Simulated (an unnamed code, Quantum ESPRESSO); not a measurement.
# Work function of Na(100), 5 layers, one monolayer of Ti on hollow sites, part 3 of 7

How much energy does it take to lift an electron out of Na(100), 5 layers, one monolayer of Ti on hollow sites, and how far do the settings matter?

Quantum ESPRESSO 7.5; plane-wave DFT, PBE, GBRV ultrasoft pseudopotentials; geometry and cross-check by the unnamed code with PAW datasets.

So far. Step 4 (Electrostatic potential): The vacuum is flat to 1.1 meV/Å, so its level is well defined. Inside the slab the curve depends on the local part of the pseudopotentials; only the vacuum level has a meaning of its own. Step 5 (Macroscopic average): Where the running mean is not flat inside, average.x's window, rounded to the grid, doesn't match the spacings there.

### 6. Valence density

The density shows how far the electrons spill into the vacuum.

File rho.in:

```
&inputpp
  prefix = 'scf'
  outdir = './out'
  filplot = 'rho.dat'
  plot_num = 0
/
```

Command:

```bash
OMP_NUM_THREADS=1 mpirun -n 4 pp.x -in rho.in > rho.out
```

Output:

```text
[banner, memory and clock lines left out]
Program POST-PROC v.7.5 starts

          URL

     ./out/scf.save/

     IMPORTANT: XC functional enforced from input :
     Exchange-correlation= PBE
                           (   1   4   3   4   0   0   0)
     Any further DFT definition will be discarded
     Please, verify this is what you really want

     negative rho (up, down):  3.497E-03 0.000E+00

     Adding external electric field

     Computed dipole along edir(3) :
        Dipole               -0.1331 Ry au,         -0.3384 Debye
        Dipole field         -0.0005 Ry au,

        Potential amp.        0.0503 Ry
        Total length         49.8162 bohr

     Calling punch_plot, plot_num =   0
     Writing data to file  rho.dat
     Message from routine chdens:
     namelist plot not found or invalid, exiting
```

Numbers from this step:

* electrons by integration: 57.00 e

The valence density, planar mean oscillates, so the rows of the table below give means over windows of 1 Å about each position, cut where the curve ends. Its maxima inside the range that stand out by 2 % of the span (Å: e/Å³): 8.4: 0.718, 10.4: 0.739, 12.6: 0.719, 14.8: 0.722, 16.6: 0.745, 18.1: 0.606. Its minima: 9.4: 0.0353, 11.4: 0.0341, 13.6: 0.0315, 15.7: 0.0424, 17.3: 0.146.

Mean over planes. Valence density, planar mean against z; means over each step:

```csv
z (Å),"valence density, planar mean (e/Å³)"
3,1.7e-5
4,1.0e-4
5,5.6e-4
6,0.00279
7,0.0125
8,0.363
9,0.128
10,0.307
11,0.193
12,0.229
13,0.269
14,0.121
15,0.375
16,0.170
17,0.397
18,0.499
19,0.108
20,0.00958
21,0.00144
22,2.0e-4
23,2.6e-5
```

Valence density in the ca plane at fractional y = 0.500, with atoms of Na and Ti within 0.2 Å of it. It is the smooth field of the valence electrons, not physical close to the nuclei.

Ten steps, logarithmic in the rise over the least value, from '0' (0 e/Å³) to '9' (27 e/Å³), each cell a mean:
```
00000000000000000000000000000000000000000000
00000000000000000000000000000000000000000000
00000000000000000000000111000000000000000000
00243100000001342000001454200000000000000000
02687200000003786100013677410000000000000000
02798300000003897200013767410000000000000000
01464100000001564100012566310000000000000000
00111000000000111000001232100000000000000000
00000000000000000000000010000000000000000000
00000000000000000000000000000000000000000000
00000000000000000000000000000000000000000000
```
Columns run along c (16.0 Å, from fractional 0.34 to 0.92 of the cell), rows up along a (4.2 Å). Atoms in or near the plane, at fractional coordinates: Na at (0.38, 0.50), Na at (0.54, 0.50), Ti at (0.66, 0.50).

The density integrates to 57.000 electrons, as the 57 of the input ask.

### 7. Projections on atomic orbitals

projwfc.x splits the states by atom and orbital; the spilling says how much the atomic basis misses.

File pdos.in:

```
&projwfc
  prefix = 'scf'
  outdir = './out'
  filpdos = 'pdos'
  Emin = -8.636
  Emax = 3.364
  DeltaE = 0.1
  ngauss = 0
  degauss = 0.01
/
```

Command:

```bash
OMP_NUM_THREADS=1 mpirun -n 4 projwfc.x -in pdos.in > pdos.out
```

Output:

```text
[banner, memory and clock lines left out]
Program PROJWFC v.7.5 starts

          URL

     ./out/scf.save/

     IMPORTANT: XC functional enforced from input :
     Exchange-correlation= PBE
                           (   1   4   3   4   0   0   0)
     Any further DFT definition will be discarded
     Please, verify this is what you really want

     negative rho (up, down):  3.497E-03 0.000E+00

     Adding external electric field

     Computed dipole along edir(3) :
        Dipole               -0.1331 Ry au,         -0.3384 Debye
        Dipole field         -0.0005 Ry au,

        Potential amp.        0.0503 Ry
        Total length         49.8162 bohr

     Gaussian broadening (read from input): ngauss,degauss=   0    0.010000

     Calling projwave ....
     one sub-group per band group will be used

     linear algebra parallelized on   4 procs

  Problem Sizes
  natomwfc =           35
  nx       =           18
  nbnd     =           35
  nkstot   =           20
  npwx     =         3569
  nkb      =           83

     Atomic states used for projection
     (read from pseudopotential files):

     state #   1: atom   1 (Na ), wfc  1 (l=0 m= 1)
     state #   2: atom   1 (Na ), wfc  2 (l=1 m= 1)
     state #   3: atom   1 (Na ), wfc  2 (l=1 m= 2)
     state #   4: atom   1 (Na ), wfc  2 (l=1 m= 3)
     state #   5: atom   1 (Na ), wfc  3 (l=0 m= 1)
     state #   6: atom   2 (Na ), wfc  1 (l=0 m= 1)
     state #   7: atom   2 (Na ), wfc  2 (l=1 m= 1)
     state #   8: atom   2 (Na ), wfc  2 (l=1 m= 2)
     state #   9: atom   2 (Na ), wfc  2 (l=1 m= 3)
     state #  10: atom   2 (Na ), wfc  3 (l=0 m= 1)
     state #  11: atom   3 (Na ), wfc  1 (l=0 m= 1)
     state #  12: atom   3 (Na ), wfc  2 (l=1 m= 1)
     state #  13: atom   3 (Na ), wfc  2 (l=1 m= 2)
     state #  14: atom   3 (Na ), wfc  2 (l=1 m= 3)
     state #  15: atom   3 (Na ), wfc  3 (l=0 m= 1)
     state #  16: atom   4 (Na ), wfc  1 (l=0 m= 1)
     state #  17: atom   4 (Na ), wfc  2 (l=1 m= 1)
     state #  18: atom   4 (Na ), wfc  2 (l=1 m= 2)
     state #  19: atom   4 (Na ), wfc  2 (l=1 m= 3)
     state #  20: atom   4 (Na ), wfc  3 (l=0 m= 1)
     state #  21: atom   5 (Na ), wfc  1 (l=0 m= 1)
     state #  22: atom   5 (Na ), wfc  2 (l=1 m= 1)
     state #  23: atom   5 (Na ), wfc  2 (l=1 m= 2)
     state #  24: atom   5 (Na ), wfc  2 (l=1 m= 3)
     state #  25: atom   5 (Na ), wfc  3 (l=0 m= 1)
     state #  26: atom   6 (Ti ), wfc  1 (l=0 m= 1)
     state #  27: atom   6 (Ti ), wfc  2 (l=1 m= 1)
     state #  28: atom   6 (Ti ), wfc  2 (l=1 m= 2)
     state #  29: atom   6 (Ti ), wfc  2 (l=1 m= 3)
     state #  30: atom   6 (Ti ), wfc  3 (l=0 m= 1)
     state #  31: atom   6 (Ti ), wfc  4 (l=2 m= 1)
     state #  32: atom   6 (Ti ), wfc  4 (l=2 m= 2)
     state #  33: atom   6 (Ti ), wfc  4 (l=2 m= 3)
     state #  34: atom   6 (Ti ), wfc  4 (l=2 m= 4)
     state #  35: atom   6 (Ti ), wfc  4 (l=2 m= 5)

[... projections of each state ...]
Lowdin Charges:

     Atom #   1: total charge =   8.9593, s =  2.9599,
     Atom #   1: total charge =   8.9593, p =  5.9994, pz=  1.9998, px=  1.9998, py=  1.9998,
     Atom #   1: total charge =   8.9593, d =  0.0000, dz2=  0.0000, dxz=  0.0000, dyz=  0.0000, dx2-y2=  0.0000, dxy=  0.0000,
     Atom #   2: total charge =   8.9466, s =  2.9472,
     Atom #   2: total charge =   8.9466, p =  5.9995, pz=  1.9999, px=  1.9998, py=  1.9998,
     Atom #   2: total charge =   8.9466, d =  0.0000, dz2=  0.0000, dxz=  0.0000, dyz=  0.0000, dx2-y2=  0.0000, dxy=  0.0000,
     Atom #   3: total charge =   8.9768, s =  2.9775,
     Atom #   3: total charge =   8.9768, p =  5.9993, pz=  1.9998, px=  1.9998, py=  1.9998,
     Atom #   3: total charge =   8.9768, d =  0.0000, dz2=  0.0000, dxz=  0.0000, dyz=  0.0000, dx2-y2=  0.0000, dxy=  0.0000,
     Atom #   4: total charge =   8.9803, s =  2.9811,
     Atom #   4: total charge =   8.9803, p =  5.9992, pz=  1.9998, px=  1.9997, py=  1.9997,
     Atom #   4: total charge =   8.9803, d =  0.0000, dz2=  0.0000, dxz=  0.0000, dyz=  0.0000, dx2-y2=  0.0000, dxy=  0.0000,
     Atom #   5: total charge =   9.0971, s =  3.0980,
     Atom #   5: total charge =   9.0971, p =  5.9991, pz=  1.9998, px=  1.9997, py=  1.9997,
     Atom #   5: total charge =   9.0971, d =  0.0000, dz2=  0.0000, dxz=  0.0000, dyz=  0.0000, dx2-y2=  0.0000, dxy=  0.0000,
     Atom #   6: total charge =  11.4413, s =  3.0603,
     Atom #   6: total charge =  11.4413, p =  5.9934, pz=  1.9977, px=  1.9978, py=  1.9978,
     Atom #   6: total charge =  11.4413, d =  2.3875, dz2=  0.5275, dxz=  0.4145, dyz=  0.4145, dx2-y2=  0.6719, dxy=  0.3591,
     Spilling Parameter:   0.0105
```

Numbers from this step:

| Item | Value |
| --- | --- |
| spilling of the projection | 0.0105 |

Projected DOS an atom over height of the atomic layer and energy from the Fermi level. Columns are the atomic layers from the bottom up.

Values in states/eV, 22 rows by 6 columns, each cell a mean:
```
0.5 0.5 0.3 0.3 0.1 9.6
0.4 0.2 0.4 0.3 0.3 8.4
0.6 0.5 0.4 0.4 0.5 2.0
0.6 0.5 0.5 0.4 0.4 0.7
0.2 0.1 0.2 0.4 0.2 0.5
0.5 0.5 0.5 0.4 0.2 0.6
0.1 0.2 0.2 0.3 0.4 0.3
0.2 0.4 0.3 0.2 0.3 0.3
0.1 0.1 0.1 0.2 0.3 0.2
0.0 0.0 0.1 0.1 0.2 0.1
0.0 0.0 0.0 0.0 0.0 0.0
0.0 0.0 0.0 0.0 0.0 0.0
0.0 0.0 0.0 0.0 0.0 0.0
0.0 0.0 0.0 0.0 0.0 0.0
0.0 0.0 0.0 0.0 0.0 0.0
0.0 0.0 0.0 0.0 0.0 0.0
0.0 0.0 0.0 0.0 0.0 0.0
0.0 0.0 0.0 0.0 0.0 0.0
0.0 0.0 0.0 0.0 0.0 0.0
0.0 0.0 0.0 0.0 0.0 0.0
0.0 0.0 0.0 0.0 0.0 0.0
0.0 0.0 0.0 0.0 0.0 0.0
```
Columns: height of the atomic layer (Å) from 8.3 to 18.1 (not evenly spaced); rows upwards: energy from the Fermi level (eV) from -8 to 0.5.

The atomic orbitals miss 1.1 % of the occupied states; for empty states the projections can miss much more.

### 8. Ground state, with startingpot = atomic

A first try, with the settings that serve most slabs.

File esm.try.in:

```
&control
  prefix = 'esm'
  outdir = './out'
  pseudo_dir = './pseudo'
  calculation = 'scf'
  tprnfor = .true.
/
&system
  ibrav = 0
  nat = 6
  ntyp = 2
  ecutwfc = 40
  ecutrho = 200
  occupations = 'smearing'
  smearing = 'mv'
  degauss = 0.02
  assume_isolated = 'esm'
  esm_bc = 'bc1'
/
&electrons
  conv_thr = 1e-07
  mixing_beta = 0.4
  electron_maxstep = 120
  mixing_mode = 'local-TF'
/
ATOMIC_SPECIES
  Na  22.9898  na_pbe_v1.5.uspp.F.UPF
  Ti  47.8670  ti_pbe_v1.4.uspp.F.UPF
CELL_PARAMETERS angstrom
  4.23000000000000 0.00000000000000 0.00000000000000
  0.00000000000000 4.23000000000000 0.00000000000000
  0.00000000000000 0.00000000000000 27.46000000000000
ATOMIC_POSITIONS crystal
  Na  0.000000000000 0.000000000000 -0.178321169726
  Na  0.500000000000 0.500000000000 -0.101300048126
  Na  0.000000000000 0.000000000000 -0.024278926526
  Na  0.500000000000 0.500000000000 0.055143363266
  Na  0.000000000000 0.000000000000 0.125460640738
  Ti  0.500000000000 0.500000000000 0.178321169726
K_POINTS automatic
  6 6 1 0 0 0
```

Command:

```bash
OMP_NUM_THREADS=1 mpirun -n 4 pw.x -nk 2 -in esm.try.in > esm.try.out
```

Output:

```text
[banner, memory and clock lines left out]
Program PWSCF v.7.5 starts

          URL

     Message from routine setup:
     using ibrav=0 with symmetry is DISCOURAGED, use correct ibrav instead

     bravais-lattice index     =            0
     lattice parameter (alat)  =       7.9935  a.u.
     unit-cell volume          =    3315.7202 (a.u.)^3
     number of atoms/cell      =            6
     number of atomic types    =            2
     number of electrons       =        57.00
     number of Kohn-Sham states=           35
     kinetic-energy cutoff     =      40.0000  Ry
     charge density cutoff     =     200.0000  Ry
     scf convergence threshold =      1.0E-07
     mixing beta               =       0.4000
     number of iterations used =            8  local-TF  mixing
     Exchange-correlation=  SLA  PW   PBX  PBC
                           (   1   4   3   4   0   0   0)

     Effective Screening Medium Method
     Boundary Conditions: Vacuum-Slab-Vacuum
     total charge in unit cell        =   0.0000
     grid points for fit at edges     =        4

     celldm(1)=   7.993542  celldm(2)=   0.000000  celldm(3)=   0.000000
     celldm(4)=   0.000000  celldm(5)=   0.000000  celldm(6)=   0.000000

     crystal axes: (cart. coord. in units of alat)
               a(1) = (   1.000000   0.000000   0.000000 )
               a(2) = (   0.000000   1.000000   0.000000 )
               a(3) = (   0.000000   0.000000   6.491726 )

     reciprocal axes: (cart. coord. in units 2 pi/alat)
               b(1) = (  1.000000  0.000000  0.000000 )
               b(2) = (  0.000000  1.000000  0.000000 )
               b(3) = (  0.000000  0.000000  0.154042 )

     PseudoPot. # 1 for Na read from file:
     ./pseudo/na_pbe_v1.5.uspp.F.UPF
     Pseudo is Ultrasoft, Zval =  9.0
     Generated by new atomic code, or converted to UPF format
     Using radial grid of  819 points,  5 beta functions with:
                l(1) =   0
                l(2) =   0
                l(3) =   1
                l(4) =   1
                l(5) =   2
     Q(r) pseudized with  8 coefficients,  rinner =    1.250   1.250   1.250
                                                       1.250   1.250

     PseudoPot. # 2 for Ti read from file:
     ./pseudo/ti_pbe_v1.4.uspp.F.UPF
     Pseudo is Ultrasoft + core correction, Zval = 12.0
     Generated by new atomic code, or converted to UPF format
     Using radial grid of  851 points,  6 beta functions with:
                l(1) =   0
                l(2) =   0
                l(3) =   1
                l(4) =   1
                l(5) =   2
                l(6) =   2
     Q(r) pseudized with  6 coefficients,  rinner =    1.000   1.000   1.000
                                                       1.000   1.000

     atomic species   valence    mass     pseudopotential
     Na                9.00    22.98980     Na( 1.00)
[...]
total energy              =    -595.65944875 Ry
     estimated scf accuracy    <       0.01754590 Ry

     iteration #113     ecut=    40.00 Ry     beta= 0.40
     Davidson diagonalization with overlap
     c_bands:  1 eigenvalues not converged
     c_bands:  1 eigenvalues not converged
     ethr =  2.96E-06,  avg # of iterations = 10.9

     negative rho (up, down):  5.049E-03 0.000E+00

     total energy              =    -595.65957838 Ry
     estimated scf accuracy    <       0.00791110 Ry

     iteration #114     ecut=    40.00 Ry     beta= 0.40
     Davidson diagonalization with overlap
     ethr =  2.96E-06,  avg # of iterations =  1.8

     negative rho (up, down):  3.831E-03 0.000E+00

     total energy              =    -595.65916357 Ry
     estimated scf accuracy    <       0.00702891 Ry

     iteration #115     ecut=    40.00 Ry     beta= 0.40
     Davidson diagonalization with overlap
     ethr =  2.96E-06,  avg # of iterations =  1.1

     negative rho (up, down):  3.127E-03 0.000E+00

     total energy              =    -595.65886187 Ry
     estimated scf accuracy    <       0.00139905 Ry

     iteration #116     ecut=    40.00 Ry     beta= 0.40
     Davidson diagonalization with overlap
     c_bands:  1 eigenvalues not converged
     c_bands:  1 eigenvalues not converged
     c_bands:  1 eigenvalues not converged
     ethr =  2.45E-06,  avg # of iterations = 12.4

     negative rho (up, down):  3.411E-03 0.000E+00

     total energy              =    -595.65938892 Ry
     estimated scf accuracy    <       0.00059761 Ry

     iteration #117     ecut=    40.00 Ry     beta= 0.40
     Davidson diagonalization with overlap
     ethr =  1.05E-06,  avg # of iterations =  1.5

     negative rho (up, down):  3.537E-03 0.000E+00

     total energy              =    -595.65939048 Ry
     estimated scf accuracy    <       0.00012089 Ry

     iteration #118     ecut=    40.00 Ry     beta= 0.40
     Davidson diagonalization with overlap
     ethr =  2.12E-07,  avg # of iterations =  8.3

     negative rho (up, down):  3.493E-03 0.000E+00

     total energy              =    -595.65940485 Ry
     estimated scf accuracy    <       0.00006548 Ry

     iteration #119     ecut=    40.00 Ry     beta= 0.40
     Davidson diagonalization with overlap
     ethr =  1.15E-07,  avg # of iterations =  4.6

     negative rho (up, down):  3.237E-03 0.000E+00

     total energy              =    -595.65947620 Ry
     estimated scf accuracy    <       0.00006101 Ry

     iteration #120     ecut=    40.00 Ry     beta= 0.40
     Davidson diagonalization with overlap
     ethr =  1.07E-07,  avg # of iterations =  1.1

     negative rho (up, down):  3.340E-03 0.000E+00

     total energy              =    -595.65947609 Ry
     estimated scf accuracy    <       0.00005869 Ry

     End of self-consistent calculation

     convergence NOT achieved after 120 iterations: stopping

     XML data file, charge density

Note: The following floating-point exceptions are signalling: IEEE_DIVIDE_BY_ZERO IEEE_UNDERFLOW_FLAG IEEE_DENORMAL
Note: The following floating-point exceptions are signalling: IEEE_DIVIDE_BY_ZERO IEEE_UNDERFLOW_FLAG IEEE_DENORMAL
Note: The following floating-point exceptions are signalling: IEEE_DIVIDE_BY_ZERO IEEE_UNDERFLOW_FLAG IEEE_DENORMAL
Note: The following floating-point exceptions are signalling: IEEE_DIVIDE_BY_ZERO IEEE_UNDERFLOW_FLAG IEEE_DENORMAL
```

The run ended without convergence. The estimated SCF accuracy went from 692 Ry in the first cycle kept to 5.87e-05 Ry at best and 5.87e-05 Ry in the last.

From atomic densities this run did not converge under open boundaries; a start from the density of a periodic run is one way round.

(Part 3 of 7 ends here.)

[Logs are printed without paths, hosts, clocks, repeated set-up lines and the standing remarks that a program may print on its own settings, such as how far it seeks lower states.]

[Hosts, paths, dates, database ids (printed as entryN), source tags and the programs' standing remarks are cut or masked in the printed files.]

[Maps of the electrostatic potential energy from the unnamed code leave out the sawtooth potential of an applied field or a dipole correction, so their vacuum need not be flat; planar profiles and work functions include it.]
